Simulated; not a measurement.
# Si2As4W (MoSi2N4-type monolayer): band gap by G0W0 on LDA, part 2 of 2

Aim: the quasiparticle gap of Si2As4W (MoSi2N4-type monolayer), starting from LDA.

LDA, then G0W0 on it, plane waves, PAW. Known limits of the many-body steps: not at the basis limit; coarse mesh for a sheet; no spin-orbit coupling.

So far. Step 3 (The LDA band structure): The gap is direct, at (0.333, 0.333, 0.000).

## 4. G0W0 on the 6×6×1 mesh

G0W0 replaces the xc potential by the self-energy, built once from these orbitals. Only a window of levels is corrected, while the sums run over the empty bands that the input names. This step takes PAW set soft_1 files.

This step: G0W0 on LDA, plane waves, PAW; PAW set soft_1.

File input.yaml:

```yaml
crystal:
  lattice:
    - [3.5515699494, 0.0, 0.0]
    - [-1.7757849747, 3.0757497995, 0.0]
    - [0.0, 0.0, 42.8]
  atoms:
    - { symbol: W, position: [0.0, 0.0, 0.5] }
    - { symbol: As, position: [0.3333333333, 0.6666666667, 0.5345136757] }
    - { symbol: As, position: [0.3333333333, 0.6666666667, 0.4654863243] }
    - { symbol: Si, position: [0.3333333333, 0.6666666667, 0.5886517272] }
    - { symbol: Si, position: [0.3333333333, 0.6666666667, 0.4113482728] }
    - { symbol: As, position: [0.6666666667, 0.3333333333, 0.6143724848] }
    - { symbol: As, position: [0.6666666667, 0.3333333333, 0.3856275152] }
  periodic: [true, true, false]
kpoints:
  mp_grid: { grid: [6, 6, 1] }
hamiltonian:
  xc: lda
  pseudopotentials: { kind: paw, paw: { folder: soft_1 }, xc_functional: pbe }
scf:
  occupations: { method: fixed }
  convergence: { dr2_threshold: 1.0e-10 }
gw:
  n_empty_bands: 556
  ecut_chi: 65.0
  qp_bands: [v2, c2]
  qp_kpoints: band_edges
  screening: { model: contour_deformation }
```

Launch:

```bash
dft run input.yaml --threads 4 --pin off --max-ram 17510MiB --backend cpu --events-out ev --progress --plain --runs-dir out
```

Numbers of over 12 decimals in the logs are rounded to 6 here.

The log of the run:

```text
[...]
Crystal: 7 atoms, lattice volume = 467.536 Å³
Basis set: ecut = 420 eV, 9017 PW (Γ)
Bands: 50, of which v1, the nominal top of the filled ones, is band 41 counted from 1 (40 counted from 0)
Symmetry: 12 space group operations
[...]
k-points: 7 of 36 (time reversal used)
[...]
SCF iter   1: F=—  HF=-30443.663351 eV  |F-HF|=—  |Δ(HF+E_count)|=         —  Δρ=2.18e-2  dr2=3.63e0  ethr=3.10e-3  ⟨swp⟩=6.9  Hψ=1578  notcnv=0  defer=44
[...]
SCF iter  14: F=-30442.722323 eV  HF=-30442.722323 eV  |F-HF|=9.46e-11  |Δ(HF+E_count)|=  1.46e-10  Δρ=3.64e-8  dr2=8.38e-12  ethr=1.00e-12  ⟨swp⟩=21.3  Hψ=1951  notcnv=0
SCF 1 converged in 14 iterations: F = -30442.722323 eV  dr2 = 8.38e-12
[...]
G₀W₀ screening: q 1/7
[... further progress lines ...]
SCF converged after 14 iterations
Free energy (F): -30442.722323 eV
[...]
Internal energy: -30442.722323 eV  (E = F + TS)
E sigma→0 (E₀):  -30442.722323 eV
Fermi energy:    -4.876832 eV
[...]
--- Band table (eV; the first three rows and the last of 7) ---
  k-point 0: bands = [... 37 lower, -5.7090, -5.6633, -5.6633, -5.2572, -2.4184, -2.4068, -2.1870, -2.1870, ... 5 higher]
  k-point 1: bands = [... 37 lower, -6.3580, -6.2437, -6.0928, -5.4420, -3.0922, -2.9519, -2.1151, -2.1073, ... 5 higher]
  k-point 2: bands = [... 37 lower, -7.0174, -6.4209, -6.3114, -5.9967, -3.6849, -3.4970, -3.3407, -2.8683, ... 5 higher]
  k-point 6: bands = [... 37 lower, -7.1692, -6.9762, -6.9061, -4.8768, -4.3741, -3.8122, -2.9281, -2.7026, ... 5 higher]
  ° read free of the cell's end (the report's vacuum.weakly_bound_levels)
--- G₀W₀: contour deformation, 8 samples at zero and on the imaginary axis and 2 off it, 36 q-points, 556 empty bands' worth ---
  eigenvalues of the whole cell's RPA ε∞ on this k-mesh (on a slab, of 1 + 4πα/V) = 1.2705, 10.1725, 10.1725; static W/v taken at q = 0 is 0.248800
  gw.qp_kpoints: band_edges: 6 of 7 stored k-points solved, in 1 pass; an edge of the gap read off the rows below is read off those points alone
    valence top: of the k-points left out ik 4 came nearest to being solved in a further pass, in band 41 (counted from 1, as in the quasiparticle table): it holds the edge there only if its correction is more favourable than any solved in that band by at least 0.956 eV; those differ by 0.215 eV
    conduction bottom: of the k-points left out ik 4 came nearest to being solved in a further pass, in band 42 (counted from 1, as in the quasiparticle table): it holds the edge there only if its correction is more favourable than any solved in that band by at least 1.022 eV; those differ by 0.628 eV
  `?` marks the rows in doubt; gw_qp.tsv's column doubts and the gw_qp event give each row's grounds
    ik  band        ε_KS         Σx   Σc(E_QP)       V_xc       Z   E_QP_lin       E_QP  E_QP is
     0    40     -5.6633   -16.8432     1.2431   -15.6087  0.6843    -5.6547    -5.6546  root
     0    41     -5.2572   -17.0822     0.8289   -16.4303  0.6732    -5.0841    -5.0802  root
     0    42     -2.4184    -9.9421    -4.0747   -15.0458  0.6870    -1.6265    -1.3894  root ?
     0    43     -2.4068   -10.1912    -4.0699   -15.2989  0.6850    -1.6043    -1.3691  root ?
     1    40     -6.0928   -16.1563     1.4423   -14.7061  0.6941    -6.1007    -6.1007  root
     1    41     -5.4420   -17.6420     0.9416   -16.8934  0.6682    -5.2536    -5.2490  root
     1    42     -3.0922    -9.5742    -3.8834   -13.8636  0.6837    -2.6304    -2.6863  root
     1    43     -2.9519    -9.9669    -4.0490   -14.4639  0.6857    -2.4133    -2.5039  root ?
     2    40     -6.3114   -18.3527     1.5713   -16.9575  0.6589    -6.1398    -6.1352  root
     2    41     -5.9967   -17.1109     1.0781   -16.1932  0.6547    -5.8403    -5.8364  root
     2    42     -3.6849   -10.5608    -3.8135   -14.8126  0.6841    -3.1716    -3.2466  root ?
     2    43     -3.4970    -8.4512    -3.9262   -12.7848  0.6909    -3.0237    -3.0897  root
     3    40     -6.0458   -16.7917     1.0673   -15.8487  0.6588    -5.9237    -5.9215  root
     3    41     -5.7373   -17.4792     1.3807   -16.2335  0.6812    -5.6048    -5.6023  root
     3    42     -3.6437    -8.9970    -3.6951   -13.0933  0.6928    -3.1891    -3.2425  root
     3    43     -3.6212    -7.9713    -3.9518   -12.3094  0.6939    -3.1865    -3.2348  root
     5    40     -6.5239   -15.9441     1.6615   -14.2215  0.6769    -6.5856    -6.5850  root
     5    41     -5.5240   -17.9466     0.6837   -17.5344  0.6651    -5.2606    -5.2525  root
     5    42     -3.9001   -13.1840    -3.5936   -17.2414  0.6740    -3.3394    -3.4363  root ?
     5    43     -3.2964   -13.8767    -3.9837   -18.7739  0.6354    -2.6853    -2.3829  root ?
     6    40     -6.9061   -15.4489     1.7228   -13.5854  0.6659    -7.0501    -7.0468  root
     6    41     -4.8768   -18.2790     0.0785   -18.5508  0.6708    -4.5381    -4.5265  root
     6    42     -4.3741   -14.8146    -3.3414   -18.6148  0.6671    -3.7988    -3.9153  root ?
     6    43     -3.8122   -11.9340    -3.9285   -16.3405  0.6819    -3.2178    -3.3343  root ?
```

Run time: 16 min. Hardware: 4 threads of Arm Neoverse V1, shared host; peak memory 7.2 GiB.

This step gave:

```
bands summed                                 : 597
plane waves in the screening matrix          : 579
q-points in the mesh                         : 36
G0W0 gap on the mesh                         : 0.6112 eV
k of the valence top                         : 0.3333, 0.3333, 0
k of the conduction bottom                   : 0.3333, 0.3333, 0
starting gap on the mesh                     : 0.5027 eV
Z at the valence top                         : 0.6708
Z at the conduction bottom                   : 0.6671
least direct G0W0 gap on the computed points : 0.6112 eV
```

The gap on the mesh goes from 0.50 eV to 0.61 eV, a correction of +0.11 eV. The program marks an edge row as in doubt. Between the two edge states, bare exchange in place of the xc potential would open the gap by 3.53 eV, and correlation takes back 3.42 eV.

Limits: finite bands, cutoff and mesh; coarse mesh for a sheet; no spin-orbit coupling. v1 is the top filled band, c1 the lowest empty one. Levels before and after the correction, in eV, zero at the valence-band top of each column:

```tsv
	conduction bottom	valence top
Kohn-Sham	0.50	0.00
G0W0	0.61	0.00
```

```tsv
	level	occupation	energy (eV)
Kohn-Sham	(0.333 0.333 0) v2	2	-2.029
Kohn-Sham	(0.333 0.333 0) v1	2	0.000
Kohn-Sham	(0.333 0.333 0) c1	0	0.503
Kohn-Sham	(0.333 0.333 0) c2	0	1.065
G0W0	(0.333 0.333 0) v2	2	-2.520
G0W0	(0.333 0.333 0) v1	2	0.000
G0W0	(0.333 0.333 0) c1	0	0.611
G0W0	(0.333 0.333 0) c2	0	1.192
```

The parts of the quasiparticle energy at the two band edges (eV; QP = start + Σx + Σc − Vxc):

```tsv
run	edge	start	Σx	Σc	Vxc	Z	QP
G0W0	valence top	-4.88	-18.28	0.08	-18.55	0.67	-4.53
G0W0	conduction bottom	-4.37	-14.81	-3.34	-18.61	0.67	-3.92
```

## 5. Spin-orbit coupling

Spin-orbit coupling can split or shift the edges; a non-collinear run measures by how much.

This step: DFT, LDA with spin-orbit coupling, plane waves, PAW; PAW set soft_1.

Changes to input.yaml since step 4:

```diff
@@ -15,14 +15,22 @@
 kpoints:
-  mp_grid: { grid: [6, 6, 1] }
+  mp_grid: { grid: [9, 9, 1] }
+  band_path:
+    path:
+      - [0, 0, 0]
+      - [0.5, 0, 0]
+      - [0.3333333333333, 0.3333333333333, 0]
+      - [0, 0, 0]
+    npoints: 10
 hamiltonian:
   xc: lda
-  pseudopotentials: { kind: paw, paw: { folder: soft_1 }, xc_functional: pbe }
+  pseudopotentials: { kind: paw_fr, paw: { folder: soft_1 }, xc_functional: pbe }
 scf:
-  occupations: { method: fixed }
-  convergence: { dr2_threshold: 1.0e-10 }
-gw:
-  n_empty_bands: 556
-  ecut_chi: 65.0
-  qp_bands: [v2, c2]
-  qp_kpoints: band_edges
-  screening: { model: contour_deformation }
+  occupations: { method: fermi_dirac, width: 0.02 }
+  n_extra_bands: 12
+magnetization:
+  noncollinear: true
+  spin_orbit: true
+output:
+  eigenvalues: true
+  forces: true
+  stress: true
```

The log of the run:

```text
[...]
non-collinear run that drives no moment, with spin-orbit: no starting moment large enough to seed its density (crystal.atoms[].spin), no starting occupations that ask for one, no magnetisation constraint and no magnetic field, so the semilocal B_xc is pinned to zero
Crystal: 7 atoms, lattice volume = 467.536 Å³
Basis set: ecut = 420 eV, 9017 PW (Γ)
Bands: 94, of which v1, the nominal top of the filled ones, is band 82 counted from 1 (81 counted from 0)
Symmetry: 12 space group operations + 12 with time reversal
[...]
k-points: 12 of 81 (time reversal used)
Projection manifold: j_resolved (fully-relativistic pseudo-atomic orbitals)
[...]
SCF iter   1: F=—  HF=-30467.823900 eV  |F-HF|=—  |Δ(HF+E_count)|=         —  Δρ=2.20e-2  dr2=3.61e0  dr2_m=0.00e0 (ungated)  ethr=3.10e-3  |M|=0.00e0 ∫|m|=0.00e0 μB  |m|>n=0.0e0 m-floor=0.0e0 τ_xc=0.0e0  β_m=1.00  ⟨swp⟩=11.8  Hψ=7087  notcnv=0
[...]
spin=Noncollinear: LDOS preconditioning applied to the charge; magnetization (m_x, m_y, m_z) channels mix plain (no charge-response kernel on spin).
SCF iter   2: F=—  HF=-30470.521411 eV  |F-HF|=—  |Δ(HF+E_count)|=    2.70e0  Δρ=2.72e-2  dr2=6.84e1  dr2_m=0.00e0 (ungated)  ethr=3.10e-3  |M|=0.00e0 ∫|m|=0.00e0 μB  |m|>n=0.0e0 m-floor=0.0e0 τ_xc=0.0e0  β_m=0.37  ⟨swp⟩=6.5  Hψ=3098  notcnv=0  defer=77  recentre
[...]
SCF iter  11: F=-30466.864229 eV  HF=-30466.864229 eV  |F-HF|=1.84e-8  |Δ(HF+E_count)|=   2.08e-8  Δρ=9.19e-7  dr2=1.98e-8  dr2_m=0.00e0 (ungated)  ethr=1.22e-10  |M|=0.00e0 ∫|m|=0.00e0 μB  |m|>n=0.0e0 m-floor=0.0e0 τ_xc=0.0e0  ⟨swp⟩=4.3  Hψ=3612  notcnv=0
SCF 1 converged in 11 iterations: F = -30466.864229 eV  dr2 = 1.98e-8
[...]
SCF converged after 11 iterations
Magnetization: |M| = 0.0000 μB,  M = (+0.0000, +0.0000, +0.0000) μB
Absolute magnetization: 0.0000 μB (∫|m|)
  site 0: m = (+0.0000, +0.0000, +0.0000) μB, |m| = 0.0000 μB  (R = 1.04 Å)
  site 1: m = (+0.0000, +0.0000, +0.0000) μB, |m| = 0.0000 μB  (R = 0.96 Å)
  site 2: m = (+0.0000, +0.0000, +0.0000) μB, |m| = 0.0000 μB  (R = 0.96 Å)
  site 3: m = (+0.0000, +0.0000, +0.0000) μB, |m| = 0.0000 μB  (R = 0.96 Å)
  site 4: m = (+0.0000, +0.0000, +0.0000) μB, |m| = 0.0000 μB  (R = 0.96 Å)
  site 5: m = (+0.0000, +0.0000, +0.0000) μB, |m| = 0.0000 μB  (R = 0.96 Å)
  site 6: m = (+0.0000, +0.0000, +0.0000) μB, |m| = 0.0000 μB  (R = 0.96 Å)
Free energy (F): -30466.864229 eV
[...]
Internal energy: -30466.864204 eV  (E = F + TS)
E sigma→0 (E₀):  -30466.864216 eV
Entropy (-TS):   -0.000025 eV (-0.004 meV/atom)
Fermi energy:    -4.519762 eV
[...]
--- Forces (eV/Å), atoms counted from 1 ---
  atom   1  W      0.00000000     0.00000000     0.00000000
  atom   2  As    -0.00000000    -0.00000000    -0.00501608
  atom   3  As     0.00000000    -0.00000000     0.00501608
  atom   4  Si     0.00000000     0.00000000    -0.01497152
  atom   5  Si     0.00000000     0.00000000     0.01497152
  atom   6  As     0.00000000     0.00000000     0.02521027
  atom   7  As     0.00000000     0.00000000    -0.02521027
  max |Σ_I F_I| component: 9.41e-17 eV/Å
--- 2D stress c σ (N/m, compression-positive) ---
       -0.150529       0.000000       0.000000
        0.000000      -0.150529       0.000000
        0.000000       0.000000       0.000000
  P = ½ c Tr σ = -0.1505 N/m
--- Band table (eV; the first three rows and the last of 12) ---
  k-point 0: bands = [... 78 lower, -5.5657, -5.5657, -5.1907, -5.1907, -2.4268, -2.4268, -2.4234, -2.4234, ... 8 higher]
  k-point 1: bands = [... 78 lower, -5.9244, -5.9244, -5.2504, -5.2504, -2.7850, -2.7850, -2.6848, -2.6848, ... 8 higher]
  k-point 2: bands = [... 78 lower, -6.2262, -6.2262, -5.6326, -5.6326, -3.3150, -3.3150, -3.1201, -3.1201, ... 8 higher]
  k-point 11: bands = [... 78 lower, -6.9080, -6.9077, -5.1311, -4.6321, -4.4018, -4.3794, -3.9587, -3.6953, ... 8 higher]
```

Run time: 3.3 min. Hardware: 4 threads; peak memory 3.5 GiB; 13 min of CPU time.

This step gave:

```
filled bands                    : 82
gap                             : 0.2303 eV
valence top at                  : K
conduction bottom at            : K
least direct gap                : 0.2303 eV
cell height                     : 42.80 Å
thickness between outer atoms   : 9.790 Å
ionisation potential (top face) : 4.632 eV
electron affinity (top face)    : 4.402 eV
```

The gap stands −0.27 eV against LDA.

With spin-orbit coupling the LDA gap goes from 0.503 eV to 0.230 eV, a change of −0.272 eV, read at the same corners and edge points and on the mesh. Added to the G0W0 gap, 0.611 eV, it gives 0.339 eV.

## 6. Summary of results

| Item | Value |
| --- | --- |
| LDA gap | 0.50 eV, direct |
| G0W0 gap on the mesh | 0.61 eV, from k = (0.333, 0.333, 0.000) to k = (0.333, 0.333, 0.000) |
| with the spin-orbit change | 0.34 eV |
| GW settings | 6×6×1 mesh, 556 empty bands, screening to 65 eV, PAW set soft_1 files |
| known limits | not at the basis limit; coarse mesh for a sheet |

**Reading.** The correction moves the gap on the mesh from 0.50 eV to 0.61 eV (+0.11 eV): the valence edge shifts by +0.35 eV and the conduction edge by +0.46 eV on the run's own scale; in a sheet such absolute shifts are far from their band limit. Z is 0.67 and 0.67 at the edges. The GW step took 16 min, about 63 times the 15 s of the LDA step. Bands and cutoff are finite, so the gap is not at the basis limit. The miss can reach some tenths of an eV and take either sign; the mesh is an error of its own. The mesh in the plane is coarse for a sheet; gap and any exciton binding can still move on denser ones. The program marks a band-edge row as in doubt, so the gap is less sure than its digits.

[Paths, hosts, dates, memory and timing lines, banners, echoed tables and standing remarks are left out of the program output.]

[Logs are printed without paths, hosts, clocks, repeated set-up lines and the standing remarks that a program may print on its own settings, such as how far it seeks lower states.]

[Runs of the session that timed out or met a known fault of the program may be left out.]

[Cells called generated may have been cut or substituted from an entry of the Crystallography Open Database or the Materials Project.]

[Hosts, paths, dates, database ids (printed as entryN), source tags and the programs' standing remarks are cut or masked in the printed files.]
